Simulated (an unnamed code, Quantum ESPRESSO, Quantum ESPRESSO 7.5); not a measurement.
## 1T-NbSSe, 1 layer: simulated STM images

Aim: filled- and empty-state images of 1T-NbSSe, 1 layer in the Tersoff-Hamann picture.

Method: plane-wave DFT, PBEsol, GBRV ultrasoft pseudopotentials (geometry and cross-check by the unnamed code with PAW datasets; geometry under PBE), in Quantum ESPRESSO 7.5.

This is a report of a sequence of runs, with most program output left out.

### 1. Starting point

The cell holds 3 atoms: 1 Se, 1 Nb and 1 S. Its edges and angles: a = 3.405 Å, b = 3.405 Å, c = 19.463 Å, α = 90.0°, β = 90.0°, γ = 120.0°. It derives from NbSSe. Vacuum lies along c.

This sheet is a model structure: its symmetry is held, and its stability is not tested here.

### 2. Relaxation with the unnamed code

A relaxation in the unnamed code fixes the structure of this slab for the runs on it.

input.yaml reads:

```yaml
crystal:
  lattice:
    - [3.405, 0.0, 0.0]
    - [-1.7025, 2.9488164999, 0.0]
    - [0.0, 0.0, 19.4627737684]
  atoms:
    - { symbol: Se, position: [0.6666666667, 0.3333333333, 0.4110411031] }
    - { symbol: Nb, position: [0.0, 0.0, 0.505833503], spin: 1.0 }
    - { symbol: S, position: [0.3333333333, 0.6666666667, 0.5889588969] }
magnetization:
  spin_polarized: true
kpoints:
  mp_grid: { grid: [12, 12, 1] }
hamiltonian:
  xc: pbe
scf:
  occupations: { method: fermi_dirac, width: 0.05 }
  convergence: { dr2_threshold: 1.0e-08 }
relax:
  f_tol: 0.02
output:
  write_potential: true
  write_density: true
  volumetric_format: npy
```

Launch:

```
$ dft run input.yaml --threads 4 --pin off --max-ram 8192MiB --backend cpu --events-out ev --progress --plain --runs-dir out
```

The job ended after 18 s (4 threads of Arm Neoverse V2, shared host; peak memory 0.57 GiB).

The steps of the relaxation:

| step | energy less that of the first step (eV) | largest force component (eV/Å) |
| --- | --- | --- |
| 1 | 0.0000 | 1.4089 |
| 2 | -0.0950 | 1.3479 |
| 3 | -0.1609 | 0.3571 |
| 4 | -0.1661 | 0.0330 |
| 5 | -0.1662 | 0.0018 |

Forces are held to the 6 operations that the run works with; a distortion that breaks them can't arise in this run.

The atoms that moved most (Å):

| atom | dx | dy | dz | length |
| --- | --- | --- | --- | --- |
| Se1 | 0.000 | 0.000 | 0.119 | 0.119 |
| S3 | 0.000 | 0.000 | -0.114 | 0.114 |
| Nb2 | 0.000 | 0.000 | -0.005 | 0.005 |

The relaxed structure:

```cif
data_structure
_symmetry_space_group_name_H-M 'P 1'
_symmetry_Int_Tables_number 1
_cell_length_a 3.4050
_cell_length_b 3.4050
_cell_length_c 19.4628
_cell_angle_alpha 90.000
_cell_angle_beta 90.000
_cell_angle_gamma 120.000
_cell_volume 195.42
loop_
_atom_site_label
_atom_site_type_symbol
_atom_site_fract_x
_atom_site_fract_y
_atom_site_fract_z
_atom_site_occupancy
Se1 Se 0.66667 0.33333 0.41717 1
Nb2 Nb 0.00000 0.00000 0.50557 1
S3 S 0.33333 0.66667 0.58309 1
```

The relaxation lowers the energy by 55 meV an atom.

Numbers from this step:

```
free energy             : -10926.2004 eV
energy at zero smearing : -10926.1922 eV
smearing term TS        : 0.01649 eV
Fermi energy            : -0.06940 eV
symmetry operations     : 6
```

### 3. SCF with pw.x

The faces differ, yet the run goes without a dipole correction: the window maps sit close to the surface, but its vacuum levels are no clean work functions.

Level of this step: plane-wave DFT, PBEsol, GBRV ultrasoft pseudopotentials (Quantum ESPRESSO 7.5).

scf.in reads:

```
&control
  prefix = 'scf'
  outdir = './out'
  pseudo_dir = './pseudo'
  calculation = 'scf'
  tprnfor = .true.
/
&system
  ibrav = 0
  nat = 3
  ntyp = 3
  ecutwfc = 40
  ecutrho = 200
  occupations = 'smearing'
  smearing = 'gaussian'
  degauss = 0.01
  nspin = 2
  starting_magnetization(2) = 0.17
/
&electrons
  conv_thr = 1e-07
  mixing_beta = 0.4
  electron_maxstep = 120
  mixing_mode = 'local-TF'
/
ATOMIC_SPECIES
  Se  78.9710  se_pbesol_v1.uspp.F.UPF
  Nb  92.9064  nb_pbesol_v1.uspp.F.UPF
  S   32.0600  s_pbesol_v1.4.uspp.F.UPF
CELL_PARAMETERS angstrom
  3.40500000000807 0.00000000000000 0.00000000000000
  -1.70250000000404 2.94881649989301 0.00000000000000
  0.00000000000000 0.00000000000000 19.46277376840000
ATOMIC_POSITIONS crystal
  Se  0.666666666667 0.333333333333 0.417174210337
  Nb  -0.000000000000 -0.000000000000 0.505565305585
  S   0.333333333333 0.666666666667 0.583093987078
K_POINTS automatic
  12 12 1 0 0 0
```

Launch:

```
$ OMP_NUM_THREADS=1 mpirun -n 4 pw.x -nk 4 -in scf.in > scf.out
```

Read from the output:

- free energy: -2523.1561 eV
- energy at zero smearing: -2523.1468 eV
- Fermi energy: -0.4175 eV
- site moments: -1.00e-4, 9.00e-4, 0 μB

### 4. Potential by pp.x

The electrostatic potential (plot_num = 11) is written and averaged over planes.

pot.in reads:

```
&inputpp
  prefix = 'scf'
  outdir = './out'
  filplot = 'pot.dat'
  plot_num = 11
/
```

Launch:

```
$ OMP_NUM_THREADS=1 mpirun -n 4 pp.x -in pot.in > pot.out
```

Numbers from this step:

```
slope of the potential above                                          : -0.02998 eV/Å
upper vacuum line continued to the top atoms, over the Fermi level    : 5.357 eV
slope of the potential below                                          : -0.03002 eV/Å
lower vacuum line continued to the bottom atoms, over the Fermi level : 4.870 eV
```

Electrostatic potential energy of an electron; zero at the Fermi level. Potential energy, planar mean against z:

| z (Å) | potential energy, planar mean (eV) |
| --- | --- |
| 0.0 | 5.11 |
| 0.5 | 5.10 |
| 1.0 | 5.08 |
| 1.5 | 5.07 |
| 2.0 | 5.05 |
| 2.5 | 5.04 |
| 3.0 | 5.02 |
| 3.5 | 5.01 |
| 4.0 | 4.99 |
| 4.5 | 4.98 |
| 5.0 | 4.96 |
| 5.5 | 4.93 |
| 6.0 | 4.85 |
| 6.5 | 4.55 |
| 7.0 | 3.17 |
| 7.5 | -2.98 |
| 8.0 | -14.4 |
| 8.5 | -10.4 |
| 9.0 | -5.02 |
| 9.5 | -17.8 |
| 10.0 | -22.6 |
| 10.5 | -8.42 |
| 11.0 | -9.17 |
| 11.5 | -10.4 |
| 12.0 | -0.234 |
| 12.5 | 4.17 |
| 13.0 | 5.08 |
| 13.5 | 5.25 |
| 14.0 | 5.27 |
| 14.5 | 5.26 |
| 15.0 | 5.25 |
| 15.5 | 5.23 |
| 16.0 | 5.22 |
| 16.5 | 5.20 |
| 17.0 | 5.19 |
| 17.5 | 5.17 |
| 18.0 | 5.16 |
| 18.5 | 5.14 |
| 19.0 | 5.13 |

The vacuum slopes by 30 meV/Å, alike on both sides: the field of the images of an uncorrected polar slab, so these levels are no clean work functions.

### 5. Denser mesh at fixed density

An energy window needs more k-points and empty bands than the ground state, and tightly converged tails in the vacuum.

nscf.in, as its differences from the input of step 3:

```diff
@@ -1,7 +1,6 @@
 &control
-  prefix = 'scf'
+  prefix = 'nscf'
   outdir = './out'
   pseudo_dir = './pseudo'
-  calculation = 'scf'
-  tprnfor = .true.
+  calculation = 'nscf'
 /
@@ -16,2 +15,3 @@
   degauss = 0.01
+  nbnd = 20
   nspin = 2
@@ -20,3 +20,3 @@
 &electrons
-  conv_thr = 1e-07
+  conv_thr = 1e-09
   mixing_beta = 0.4
@@ -24,2 +24,3 @@
   mixing_mode = 'local-TF'
+  diago_full_acc = .true.
 /
@@ -38,2 +39,2 @@
 K_POINTS automatic
-  12 12 1 0 0 0
+  24 24 1 0 0 0
```

Launch:

```
$ cp -r out/scf.save out/nscf.save
$ cp out/scf.xml out/nscf.xml
$ OMP_NUM_THREADS=1 mpirun -n 4 pw.x -nk 1 -in nscf.in > nscf.out
```

Hardware: 4 MPI ranks.

Read from the output:

```
Fermi energy : -0.4383 eV
```

### 6. Image for the window -1 to 0 eV

plot_num = 10 sums |ψ|² between emin and emax. In the Tersoff-Hamann picture the current is taken as proportional to this sum, best at low bias; filled states show at negative sample bias.

ildos0.in reads:

```
&inputpp
  prefix = 'nscf'
  outdir = './out'
  filplot = 'ildos0.dat'
  plot_num = 10
  emin = -1.4383
  emax = -0.4383
/
```

Launch:

```
$ OMP_NUM_THREADS=1 mpirun -n 4 pp.x -in ildos0.in > ildos0.out
```

Read from the output:

| Item | Value |
| --- | --- |
| corrugation, -1 to 0 eV, current set at 2.5 Å | 1.050 Å |
| decay constant κ of the states from -1 to 0 eV (the density falls as exp(−2κz)) | 1.342 Å⁻¹ |

Window -1 to 0 eV. The planar mean of the window's density by height over the top atom:

| height over the top atom (Å) | planar mean of the window's density (e/Å³) |
| --- | --- |
| 1.50 | 0.00192 |
| 1.70 | 0.00110 |
| 1.90 | 6.3e-4 |
| 2.10 | 3.6e-4 |
| 2.30 | 2.1e-4 |
| 2.50 | 1.2e-4 |
| 2.70 | 7.0e-5 |
| 2.90 | 4.0e-5 |
| 3.10 | 2.4e-5 |
| 3.30 | 1.5e-5 |
| 3.50 | 8.9e-6 |
| 3.70 | 5.1e-6 |
| 3.90 | 2.5e-6 |
| 4.10 | 1.1e-6 |
| 4.30 | 6.6e-7 |
| 4.50 | 8.3e-7 |
| 4.70 | 9.5e-7 |
| 4.90 | 6.7e-7 |

Density over a1 and a2. Window -1 to 0 eV about the Fermi level; constant height, 2.5 Å over the top atom.

Values in units of 1e-4 e/Å³, 12 rows by 16 columns, each cell a mean:
```
0.4 0.4 0.7 1.0 1.2 1.5 1.6 1.8 1.8 1.6 1.4 1.1 0.8 0.5 0.3 0.3
0.5 0.7 1.1 1.4 1.8 1.9 2.2 2.2 2.1 1.8 1.5 1.1 0.8 0.6 0.4 0.4
0.9 1.2 1.5 1.9 2.3 2.4 2.7 2.4 2.2 1.8 1.5 1.1 0.9 0.7 0.5 0.7
1.2 1.5 1.8 2.3 2.6 2.8 2.7 2.5 2.1 1.7 1.4 1.1 0.9 0.8 0.8 0.9
1.4 1.8 2.2 2.6 2.7 2.7 2.6 2.3 1.9 1.5 1.1 1.0 0.8 0.8 0.9 1.0
1.6 1.8 2.2 2.3 2.4 2.3 2.2 1.9 1.6 1.3 1.0 0.8 0.8 0.8 1.0 1.2
1.5 1.7 1.8 2.0 2.0 1.7 1.6 1.4 1.2 1.1 0.9 0.9 0.9 0.9 1.2 1.2
1.3 1.4 1.5 1.5 1.4 1.3 1.1 1.1 0.9 0.9 0.8 0.8 0.9 0.9 1.0 1.0
1.0 1.0 1.0 1.0 1.0 1.0 0.9 0.8 0.9 0.8 0.8 0.8 0.9 0.8 0.9 1.0
0.7 0.6 0.6 0.7 0.7 0.8 0.8 0.8 0.9 0.9 0.9 0.8 0.8 0.8 0.8 0.7
0.4 0.3 0.4 0.5 0.6 0.9 0.9 1.0 1.1 1.2 1.0 1.0 0.8 0.7 0.5 0.4
0.3 0.2 0.4 0.6 0.8 1.1 1.1 1.3 1.3 1.3 1.1 1.0 0.8 0.6 0.4 0.3
```
Columns: a1 from 0 to 0.967; rows upwards: a2 from 0 to 0.967.

Tip height over the top atom over a1 and a2. Window -1 to 0 eV about the Fermi level; constant current, set by the mean density at 2.5 Å.

Values in Å, 12 rows by 16 columns, each cell a mean:
```
1.91 2.06 2.26 2.40 2.51 2.57 2.62 2.64 2.64 2.60 2.54 2.46 2.36 2.19 1.98 1.88
2.13 2.30 2.43 2.52 2.62 2.68 2.69 2.70 2.67 2.65 2.56 2.45 2.35 2.18 1.99 1.96
2.35 2.47 2.56 2.67 2.69 2.74 2.73 2.73 2.69 2.66 2.56 2.46 2.35 2.19 2.16 2.21
2.47 2.58 2.67 2.71 2.74 2.77 2.76 2.73 2.68 2.64 2.54 2.43 2.32 2.25 2.25 2.36
2.56 2.65 2.69 2.72 2.74 2.76 2.73 2.70 2.65 2.58 2.48 2.39 2.33 2.33 2.35 2.46
2.59 2.66 2.69 2.72 2.72 2.72 2.68 2.66 2.58 2.52 2.43 2.37 2.38 2.37 2.42 2.50
2.57 2.64 2.66 2.67 2.66 2.65 2.61 2.55 2.50 2.46 2.37 2.34 2.34 2.40 2.48 2.51
2.52 2.55 2.56 2.56 2.56 2.53 2.48 2.43 2.41 2.37 2.34 2.34 2.35 2.40 2.41 2.47
2.42 2.41 2.41 2.41 2.41 2.38 2.37 2.36 2.36 2.35 2.33 2.35 2.36 2.36 2.35 2.38
2.23 2.25 2.24 2.23 2.25 2.28 2.33 2.34 2.38 2.40 2.38 2.36 2.34 2.30 2.24 2.25
1.99 1.97 1.98 2.11 2.22 2.28 2.37 2.40 2.47 2.49 2.42 2.37 2.31 2.21 2.14 1.99
1.79 1.90 1.99 2.17 2.34 2.42 2.48 2.53 2.54 2.53 2.48 2.42 2.33 2.17 1.98 1.87
```
Columns: a1 from 0 to 0.967; rows upwards: a2 from 0 to 0.967.

Density of the states in the window in the ca plane at fractional y = 0.333, with atoms of Se within 0.2 Å of it.

Values in units of 1e-2 Å⁻³, 5 rows by 16 columns, each cell a mean:
```
0.0 0.0 0.0 0.0 0.6 2.3 1.7 1.7 1.0 0.3 0.1 0.0 0.0 0.0 0.0 0.0
0.0 0.0 0.0 0.1 1.0 3.3 0.6 0.9 0.5 0.1 0.1 0.0 0.0 0.0 0.0 0.0
0.0 0.0 0.0 0.0 0.6 2.2 1.6 1.6 0.9 0.3 0.1 0.0 0.0 0.0 0.0 0.0
0.0 0.0 0.0 0.0 0.2 0.9 2.3 3.1 2.0 1.2 0.2 0.0 0.0 0.0 0.0 0.0
0.0 0.0 0.0 0.0 0.2 0.8 2.3 3.2 2.0 1.2 0.2 0.0 0.0 0.0 0.0 0.0
```
Columns run along c (16.0 Å, from fractional 0.13 to 0.96 of the cell), rows up along a (3.4 Å). Atoms in or near the plane, at fractional coordinates: Se at (0.42, 0.67).

Shared out to the nearest atoms, the density of the states in the window (by size) has 54 % on Nb; its largest share on one atom is 54 % (Nb2), and it takes 3 of the 3 atoms to pass 80 %.

### 7. States from 0 to 1 eV

ildos1.in reads:

```
&inputpp
  prefix = 'nscf'
  outdir = './out'
  filplot = 'ildos1.dat'
  plot_num = 10
  emin = -0.4383
  emax = 0.5617
/
```

Launch:

```
$ OMP_NUM_THREADS=1 mpirun -n 4 pp.x -in ildos1.in > ildos1.out
```

This step gave:

| Quantity | Value |
| --- | --- |
| corrugation, 0 to 1 eV, current set at 2.5 Å | 0.5550 Å |
| decay constant κ of the states from 0 to 1 eV (the density falls as exp(−2κz)) | 1.105 Å⁻¹ |

Window 0 to 1 eV. The planar mean of the window's density by height over the top atom:

| height over the top atom (Å) | planar mean of the window's density (e/Å³) |
| --- | --- |
| 1.50 | 0.00286 |
| 1.70 | 0.00182 |
| 1.90 | 0.00116 |
| 2.10 | 7.4e-4 |
| 2.30 | 4.8e-4 |
| 2.50 | 3.0e-4 |
| 2.70 | 1.9e-4 |
| 2.90 | 1.2e-4 |
| 3.10 | 8.0e-5 |
| 3.30 | 5.3e-5 |
| 3.50 | 3.5e-5 |
| 3.70 | 2.2e-5 |
| 3.90 | 1.3e-5 |
| 4.10 | 7.5e-6 |
| 4.30 | 4.9e-6 |
| 4.50 | 4.2e-6 |
| 4.70 | 3.8e-6 |
| 4.90 | 2.7e-6 |

Density over a1 and a2. Window 0 to 1 eV about the Fermi level; constant height, 2.5 Å over the top atom.

Values in units of 1e-4 e/Å³, 12 rows by 16 columns, each cell a mean:
```
1.8 1.8 2.3 2.8 3.2 3.5 3.6 4.0 3.8 3.6 3.3 3.0 2.6 2.1 1.7 1.7
2.1 2.4 2.9 3.4 3.8 4.1 4.5 4.5 4.3 3.8 3.6 3.0 2.5 2.2 1.8 1.8
2.7 3.1 3.6 4.0 4.5 4.8 5.1 4.8 4.4 4.0 3.5 3.0 2.6 2.4 2.1 2.4
3.0 3.5 3.9 4.6 5.0 5.3 5.2 4.8 4.4 3.7 3.3 2.9 2.6 2.5 2.5 2.7
3.3 3.8 4.5 5.0 5.1 5.1 5.0 4.6 4.0 3.4 2.9 2.7 2.4 2.4 2.6 2.7
3.7 4.0 4.5 4.6 4.8 4.6 4.5 4.0 3.6 3.1 2.6 2.4 2.5 2.4 2.7 3.0
3.5 3.7 3.9 4.1 4.1 3.8 3.5 3.3 3.1 2.8 2.5 2.5 2.6 2.6 3.0 3.0
3.1 3.4 3.5 3.6 3.4 3.2 2.9 2.8 2.6 2.5 2.4 2.3 2.5 2.5 2.7 2.8
2.9 2.8 2.8 2.9 2.9 2.7 2.5 2.4 2.5 2.4 2.4 2.3 2.5 2.3 2.6 2.7
2.3 2.2 2.3 2.4 2.4 2.6 2.4 2.4 2.5 2.5 2.5 2.4 2.4 2.5 2.5 2.5
1.9 1.7 1.9 2.0 2.3 2.6 2.6 2.8 2.9 3.0 2.6 2.7 2.5 2.4 2.0 1.9
1.6 1.6 1.9 2.3 2.6 2.8 2.9 3.2 3.2 3.1 2.9 2.8 2.5 2.3 1.9 1.6
```
Columns: a1 from 0 to 0.967; rows upwards: a2 from 0 to 0.967.

Tip height over the top atom over a1 and a2. Window 0 to 1 eV about the Fermi level; constant current, set by the mean density at 2.5 Å.

Values in Å, 12 rows by 16 columns, each cell a mean:
```
2.20 2.29 2.33 2.44 2.52 2.55 2.59 2.60 2.61 2.58 2.53 2.49 2.40 2.32 2.24 2.20
2.28 2.37 2.46 2.52 2.59 2.63 2.65 2.66 2.64 2.59 2.55 2.47 2.39 2.32 2.27 2.25
2.42 2.49 2.55 2.62 2.65 2.69 2.68 2.68 2.64 2.62 2.54 2.48 2.40 2.33 2.31 2.33
2.48 2.56 2.61 2.67 2.69 2.70 2.71 2.68 2.65 2.59 2.53 2.47 2.38 2.34 2.34 2.42
2.54 2.61 2.65 2.67 2.69 2.70 2.68 2.65 2.62 2.56 2.48 2.45 2.41 2.38 2.43 2.46
2.57 2.60 2.65 2.67 2.67 2.68 2.64 2.61 2.56 2.51 2.44 2.41 2.43 2.41 2.45 2.49
2.56 2.61 2.61 2.62 2.61 2.61 2.59 2.53 2.50 2.47 2.40 2.37 2.37 2.43 2.49 2.50
2.51 2.54 2.55 2.55 2.54 2.52 2.48 2.45 2.43 2.40 2.41 2.40 2.41 2.42 2.44 2.47
2.45 2.44 2.44 2.45 2.45 2.43 2.43 2.41 2.39 2.38 2.41 2.37 2.39 2.40 2.42 2.43
2.34 2.36 2.33 2.34 2.35 2.34 2.38 2.41 2.40 2.42 2.41 2.38 2.42 2.36 2.35 2.33
2.21 2.23 2.26 2.31 2.35 2.36 2.43 2.44 2.48 2.49 2.44 2.45 2.38 2.35 2.30 2.28
2.19 2.20 2.26 2.33 2.38 2.46 2.48 2.51 2.52 2.51 2.48 2.45 2.38 2.32 2.26 2.20
```
Columns: a1 from 0 to 0.967; rows upwards: a2 from 0 to 0.967.

### 8. States from -0.3 to 0 eV

ildos2.in reads:

```
&inputpp
  prefix = 'nscf'
  outdir = './out'
  filplot = 'ildos2.dat'
  plot_num = 10
  emin = -0.7383
  emax = -0.4383
/
```

Launch:

```
$ OMP_NUM_THREADS=1 mpirun -n 4 pp.x -in ildos2.in > ildos2.out
```

Read from the output:

```
corrugation, -0.3 to 0 eV, current set at 2.5 Å                                   : 1.022 Å
decay constant κ of the states from -0.3 to 0 eV (the density falls as exp(−2κz)) : 1.271 Å⁻¹
```

Window -0.3 to 0 eV. The planar mean of the window's density by height over the top atom:

| height over the top atom (Å) | planar mean of the window's density (e/Å³) |
| --- | --- |
| 1.50 | 8.0e-4 |
| 1.70 | 4.7e-4 |
| 1.90 | 2.8e-4 |
| 2.10 | 1.7e-4 |
| 2.30 | 9.9e-5 |
| 2.50 | 5.9e-5 |
| 2.70 | 3.5e-5 |
| 2.90 | 2.1e-5 |
| 3.10 | 1.3e-5 |
| 3.30 | 8.0e-6 |
| 3.50 | 5.0e-6 |
| 3.70 | 3.0e-6 |
| 3.90 | 1.5e-6 |
| 4.10 | 6.6e-7 |
| 4.30 | 4.1e-7 |
| 4.50 | 5.0e-7 |
| 4.70 | 5.8e-7 |
| 4.90 | 4.2e-7 |

Tip height over the top atom over a1 and a2. Window -0.3 to 0 eV about the Fermi level; constant current, set by the mean density at 2.5 Å.

Ten even steps from '_' (1.74 Å) to '@' (2.77 Å), each cell a mean:
```
__::..--==++**########%%%%%%%%%%%%%%%%######****++==--..::__
::::--++++****####%%%%%%%%%%%%%%%%%%%%%%##****++++==--::....
--==++++****####%%@@@@%%@@@@@@%%@@@@%%####****++++==--::--::
==++++**####%%%%%%%%@@@@@@@@@@@@%%@@%%####****++++====::::==
++****####%%@@@@@@@@@@@@@@@@@@@@@@@@%%######**++++====--====
**####%%%%%%%%@@@@@@@@@@@@@@@@@@%%%%%%%%####**++++++++++++++
######%%@@@@@@@@@@@@@@@@@@@@@@@@%%@@%%####****++++++++++++**
##%%%%%%@@@@@@@@@@@@@@@@@@@@@@@@%%%%%%####**++++++++++++****
##%%%%%%@@@@@@@@@@@@@@@@@@@@@@%%%%%%####********++********##
%%%%%%%%@@@@@@@@@@@@@@@@@@@@%%%%%%####******++**++******####
%%%%%%%%%%@@@@@@@@@@@@%%%%%%%%%%######**********++****######
%%%%%%%%@@%%%%@@%%%%%%%%%%%%########****++++++++++****######
##%%%%%%%%%%@@%%%%%%%%%%############******************######
######%%####%%##%%##########******++**++****++**++******####
######################**********++++**++++****++++**********
**##**********##************++**++++**++**++++**++**********
++**++++++++**++++++++++**++****++++****++++****++**++++++++
++++==++==++++==++++++++++++++**************++++++++++++====
----::----======++++++++**********##**********++++++++======
::::..::::::--==++++++++******########******++++++====--::::
........::--====++******################******++++====::::..
____..::--==++++****######################****++++==--::..__
```
Columns: a1 from 0 to 0.967; rows upwards: a2 from 0 to 0.967.

[end of part 1 of 2]

[Logs are printed without paths, hosts, clocks, repeated set-up lines and the standing remarks that a program may print on its own settings, such as how far it seeks lower states.]

[Hosts, paths, dates, database ids (printed as entryN), source tags and the programs' standing remarks are cut or masked in the printed files.]

[Maps of the electrostatic potential energy from the unnamed code leave out the sawtooth potential of an applied field or a dipole correction, so their vacuum need not be flat; planar profiles and work functions include it.]
